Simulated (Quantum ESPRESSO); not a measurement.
# Band extrema and thermoelectric coefficients of AlN (2H polytype, cell built by hand), part 5 of 6

How do electrons and holes move in AlN (2H polytype, cell built by hand)? Find the band edges, their curvature and the transport coefficients against doping.

Quantum ESPRESSO 7.5; DFT PBEsol, scalar-relativistic, plane waves, GBRV ultrasoft pseudopotentials.

So far, gap on the ground-state mesh (eV): step 2 (a first look on a coarse mesh) 4.04; step 3 (relaxation) 4.08. The relaxed cell has a = 3.115, c = 4.988 Å (conventional setting).

## 7. Search between mesh points

An extremum need not lie on a mesh point. Small steps around each candidate give slope and curvature, and a Newton step moves towards the true extremum.

bands.in reads:

```
 &control
  verbosity = 'high'
    calculation='bands',
    prefix='x',
    outdir='./tmp',
    pseudo_dir='./pseudo',
 /
 &system
  nbnd = 18
    ibrav=0,
    nat=4,
    ntyp=2,
    ecutwfc=45.0,
    ecutrho=270.0,
    occupations='fixed',
 /
 &electrons
  diago_full_acc = .true.
  diago_thr_init = 1.0d-9
    conv_thr=1.0d-12,
    mixing_beta=0.7,
    electron_maxstep=100,
 /
ATOMIC_SPECIES
 Al     26.9815  Al.upf
 N      14.0070  N.upf
CELL_PARAMETERS angstrom
     3.114934814    0.000000000    0.000000000
    -1.557467407    2.697612680    0.000000000
     0.000000000    0.000000000    4.988432695
ATOMIC_POSITIONS crystal
 Al     0.333333333   0.666666667  -0.003393987
 Al     0.666666667   0.333333333   0.496606013
 N      0.333333333   0.666666667   0.378393987
 N      0.666666667   0.333333333   0.878393987
K_POINTS crystal
 19
   0.000000000 -0.500000000  0.375000000 1
   0.032075015 -0.516037508  0.375000000 1
   0.000000000 -0.472222222  0.375000000 1
   0.000000000 -0.500000000  0.426366742 1
   0.022680461 -0.491698375  0.375000000 1
   0.022680461 -0.530982085  0.375000000 1
   0.022680461 -0.511340230  0.411321772 1
   0.022680461 -0.511340230  0.338678228 1
   0.000000000 -0.480358145  0.411321772 1
   0.000000000 -0.480358145  0.338678228 1
  -0.032075015 -0.483962493  0.375000000 1
   0.000000000 -0.527777778  0.375000000 1
   0.000000000 -0.500000000  0.323633258 1
  -0.022680461 -0.508301625  0.375000000 1
  -0.022680461 -0.469017915  0.375000000 1
  -0.022680461 -0.488659770  0.338678228 1
  -0.022680461 -0.488659770  0.411321772 1
   0.000000000 -0.519641855  0.338678228 1
   0.000000000 -0.519641855  0.411321772 1
```

The run is started by

```
OMP_NUM_THREADS=1 mpirun -n 4 pw.x -nk 4 -in bands.in > bands.out
```

The program printed:

```text
[banner, memory and clock lines left out]
Program PWSCF v.7.5

     Atomic positions and unit cell read from directory:
     ./tmp/x.save/

     Message from routine setup:
     using ibrav=0 with symmetry is DISCOURAGED, use correct ibrav instead

     G-vector sticks info

     bravais-lattice index     =            0
     lattice parameter (alat)  =       5.8864  a.u.
     unit-cell volume          =     282.8716 (a.u.)^3
     number of atoms/cell      =            4
     number of atomic types    =            2
     number of electrons       =        16.00
     number of Kohn-Sham states=           18
     kinetic-energy cutoff     =      45.0000  Ry
     charge density cutoff     =     270.0000  Ry
     Exchange-correlation= SLA  PW   PSX  PSC
                           (   1   4  10   8   0   0   0)

     celldm(1)=   5.886374  celldm(2)=   0.000000  celldm(3)=   0.000000
     celldm(4)=   0.000000  celldm(5)=   0.000000  celldm(6)=   0.000000

     crystal axes: (cart. coord. in units of alat)
               a(1) = (   1.000000   0.000000   0.000000 )
               a(2) = (  -0.500000   0.866025   0.000000 )
               a(3) = (   0.000000   0.000000   1.601457 )

     reciprocal axes: (cart. coord. in units 2 pi/alat)
               b(1) = (  1.000000  0.577350 -0.000000 )
               b(2) = (  0.000000  1.154701  0.000000 )
               b(3) = (  0.000000 -0.000000  0.624432 )

     PseudoPot. # 1 for Al read from file:
     ./pseudo/Al.upf
     Pseudo is Ultrasoft + core correction, Zval =  3.0
     Using radial grid of  893 points,  3 beta functions with:
                l(1) =   0
                l(2) =   1
                l(3) =   2
     Q(r) pseudized with  8 coefficients,  rinner =    0.900   0.900   0.900
                                                       0.900   0.900

     PseudoPot. # 2 for N  read from file:
     ./pseudo/N.upf
     Pseudo is Ultrasoft + core correction, Zval =  5.0
     Using radial grid of  729 points,  4 beta functions with:
                l(1) =   0
                l(2) =   0
                l(3) =   1
                l(4) =   1
     Q(r) pseudized with  8 coefficients,  rinner =    0.900   0.900   0.900

     atomic species   valence    mass     pseudopotential
     Al                3.00    26.98150     Al( 1.00)
     N                 5.00    14.00700     N ( 1.00)

     12 Sym. Ops. (no inversion) found ( 6 have fractional translation)

   Cartesian axes

     site n.     atom                  positions (alat units)
         1        Al     tau(   1) = (  -0.0000000   0.5773503  -0.0054353  )
         2        Al     tau(   2) = (   0.5000000   0.2886751   0.7952929  )
         3        N      tau(   3) = (  -0.0000000   0.5773503   0.6059815  )
         4        N      tau(   4) = (   0.5000000   0.2886751   1.4067098  )

   Crystallographic axes

     site n.     atom                  positions (cryst. coord.)
         1        Al     tau(   1) = (  0.3333333  0.6666667 -0.0033940  )
         2        Al     tau(   2) = (  0.6666667  0.3333333  0.4966060  )
         3        N      tau(   3) = (  0.3333333  0.6666667  0.3783940  )
         4        N      tau(   4) = (  0.6666667  0.3333333  0.8783940  )

     number of k points=    19
                       cart. coord. in units 2pi/alat
        k(    1) = (   0.0000000  -0.5773503   0.2341618), wk =   0.1052632
        k(    2) = (   0.0320750  -0.5773503   0.2341618), wk =   0.1052632
        k(    3) = (   0.0000000  -0.5452753   0.2341618), wk =   0.1052632
        k(    4) = (   0.0000000  -0.5773503   0.2662369), wk =   0.1052632
        k(    5) = (   0.0226805  -0.5546698   0.2341618), wk =   0.1052632
        k(    6) = (   0.0226805  -0.6000307   0.2341618), wk =   0.1052632
        [...]

                       cryst. coord.
        k(    1) = (   0.0000000  -0.5000000   0.3750000), wk =   0.1052632
        k(    2) = (   0.0320750  -0.5160375   0.3750000), wk =   0.1052632
        k(    3) = (   0.0000000  -0.4722222   0.3750000), wk =   0.1052632
        k(    4) = (   0.0000000  -0.5000000   0.4263667), wk =   0.1052632
        k(    5) = (   0.0226805  -0.4916984   0.3750000), wk =   0.1052632
        k(    6) = (   0.0226805  -0.5309821   0.3750000), wk =   0.1052632
        [...]

     Dense  grid:    21229 G-vectors     FFT dimensions: (  32,  32,  50)

     Smooth grid:    11585 G-vectors     FFT dimensions: (  25,  25,  48)

     Dynamical RAM for                 wfc:       0.40 MB

     Dynamical RAM for     wfc (w. buffer):       0.40 MB

     Dynamical RAM for           str. fact:       0.65 MB

     Dynamical RAM for           local pot:       0.00 MB

     Dynamical RAM for          nlocal pot:       0.75 MB

     Dynamical RAM for                qrad:       1.26 MB

     Dynamical RAM for          rho,v,vnew:       2.14 MB

     Dynamical RAM for           G-vectors:       1.30 MB

     Dynamical RAM for          h,s,v(r/c):       0.06 MB

     Dynamical RAM for          <psi|beta>:       0.01 MB

     Dynamical RAM for                 psi:       0.79 MB

     Dynamical RAM for                hpsi:       0.79 MB

     Dynamical RAM for                spsi:       0.79 MB

     Dynamical RAM for      wfcinit/wfcrot:       0.80 MB

     Dynamical RAM for           addusdens:       5.26 MB

     The potential is recalculated from file :
     ./tmp/x.save/charge-density

     Starting wfcs are   16 randomized atomic wfcs +    2 random wfcs

     Band Structure Calculation
     Davidson diagonalization with overlap

     Computing kpt #:     1  of     5 on this pool

     Computing kpt #:     2  of     5 on this pool

     Computing kpt #:     3  of     5 on this pool

     Computing kpt #:     4  of     5 on this pool

     Computing kpt #:     5  of     5 on this pool

     ethr =  1.00E-09,  avg # of iterations = 19.0

     End of band structure calculation

          k = 0.0000-0.5774 0.2342 (  1456 PWs)   bands (ev):

    -5.9442  -5.6672   1.1809   1.6315   5.0393   5.2389   5.7788   5.8917
    11.8270  12.5799  15.8208  16.5423  18.1408  19.0130  19.1772  20.9412
    22.5391  24.1586

          k = 0.0321-0.5774 0.2342 (  1450 PWs)   bands (ev):

    -5.9392  -5.6643   1.1925   1.6412   4.9449   5.2953   5.6639   5.9624
    11.8647  12.6266  15.8314  16.5719  17.9763  18.9682  19.3107  20.9541
    22.5551  24.1387

          k = 0.0000-0.5453 0.2342 (  1451 PWs)   bands (ev):

    -5.9671  -5.6740   1.2069   1.6602   5.0216   5.2456   5.7845   5.8971
    11.8462  12.5981  15.8261  16.5540  18.1457  19.0034  19.1833  20.9323
    22.5087  24.1279

          k = 0.0000-0.5774 0.2662 (  1456 PWs)   bands (ev):

    -5.8865  -5.7202   1.2142   1.4825   5.2946   5.3403   5.6632   5.8220
    11.9221  12.4230  15.8547  16.3648  18.3164  18.8868  19.5344  20.5932
    22.7781  23.7491

     [... levels at further points cut ...]
          k = 0.0000-0.6000 0.2568 (  1456 PWs)   bands (ev):

    -5.9141  -5.7089   1.2145   1.5379   5.2146   5.3130   5.7001   5.8503
    11.8967  12.4822  15.8387  16.4318  18.2573  18.9239  19.4303  20.6944
    22.6875  23.8524

     XML data file, pseudopotentials, collected wavefunctions
```

The job ended after 2.4 s (4 MPI ranks of Intel Xeon at 2.70GHz, shared host; peak memory 0.08 GiB).

## 8. Locating the extrema

bands.in reads:

```
 &control
  verbosity = 'high'
    calculation='bands',
    prefix='x',
    outdir='./tmp',
    pseudo_dir='./pseudo',
 /
 &system
  nbnd = 18
    ibrav=0,
    nat=4,
    ntyp=2,
    ecutwfc=45.0,
    ecutrho=270.0,
    occupations='fixed',
 /
 &electrons
  diago_full_acc = .true.
  diago_thr_init = 1.0d-9
    conv_thr=1.0d-12,
    mixing_beta=0.7,
    electron_maxstep=100,
 /
ATOMIC_SPECIES
 Al     26.9815  Al.upf
 N      14.0070  N.upf
CELL_PARAMETERS angstrom
     3.114934814    0.000000000    0.000000000
    -1.557467407    2.697612680    0.000000000
     0.000000000    0.000000000    4.988432695
ATOMIC_POSITIONS crystal
 Al     0.333333333   0.666666667  -0.003393987
 Al     0.666666667   0.333333333   0.496606013
 N      0.333333333   0.666666667   0.378393987
 N      0.666666667   0.333333333   0.878393987
K_POINTS crystal
 19
   0.000000000 -0.500000000  0.335707119 1
   0.010691672 -0.505345836  0.335707119 1
   0.000000000 -0.490740741  0.335707119 1
   0.000000000 -0.500000000  0.352829366 1
   0.007560154 -0.497232792  0.335707119 1
   0.007560154 -0.510327362  0.335707119 1
   0.007560154 -0.503780077  0.347814376 1
   0.007560154 -0.503780077  0.323599861 1
   0.000000000 -0.493452715  0.347814376 1
   0.000000000 -0.493452715  0.323599861 1
  -0.010691672 -0.494654164  0.335707119 1
   0.000000000 -0.509259259  0.335707119 1
   0.000000000 -0.500000000  0.318584871 1
  -0.007560154 -0.502767208  0.335707119 1
  -0.007560154 -0.489672638  0.335707119 1
  -0.007560154 -0.496219923  0.323599861 1
  -0.007560154 -0.496219923  0.347814376 1
   0.000000000 -0.506547285  0.323599861 1
   0.000000000 -0.506547285  0.347814376 1
```

The program printed:

```text
[banner, memory and clock lines left out]
Program PWSCF v.7.5

     Atomic positions and unit cell read from directory:
     ./tmp/x.save/

     Message from routine setup:
     using ibrav=0 with symmetry is DISCOURAGED, use correct ibrav instead

     G-vector sticks info

     bravais-lattice index     =            0
     lattice parameter (alat)  =       5.8864  a.u.
     unit-cell volume          =     282.8716 (a.u.)^3
     number of atoms/cell      =            4
     number of atomic types    =            2
     number of electrons       =        16.00
[...]
-5.9857  -5.6296   1.1776   1.7624   4.8267   5.1702   5.8366   5.9195
[...]
22.3915  24.4695

          k = 0.0000-0.5667 0.2096 (  1447 PWs)   bands (ev):

[...]
22.3862  24.4691

          k = 0.0000-0.5774 0.2203 (  1448 PWs)   bands (ev):

[...]
22.4515  24.3370

     [... levels at further points cut ...]
          k = 0.0000-0.5849 0.2172 (  1445 PWs)   bands (ev):

    -5.9750  -5.6413   1.1773   1.7216   4.8965   5.1892   5.8391   5.8998
    11.8078  12.6435  15.8460  16.5837  18.1018  18.9971  19.0605  21.1140
    22.4311  24.3752

     XML data file, pseudopotentials, collected wavefunctions
```

It took 2.4 s on 4 MPI ranks; peak memory 0.08 GiB; 8.3 s of CPU time.

(Part 5 of 6 ends here.)

[Launcher and loader lines and one remark on files are left out of these logs.]

[Logs are printed without paths, hosts, clocks, repeated set-up lines and the standing remarks that a program may print on its own settings, such as how far it seeks lower states.]

[Hosts, paths, dates, database ids (printed as entryN), source tags and the programs' standing remarks are cut or masked in the printed files.]
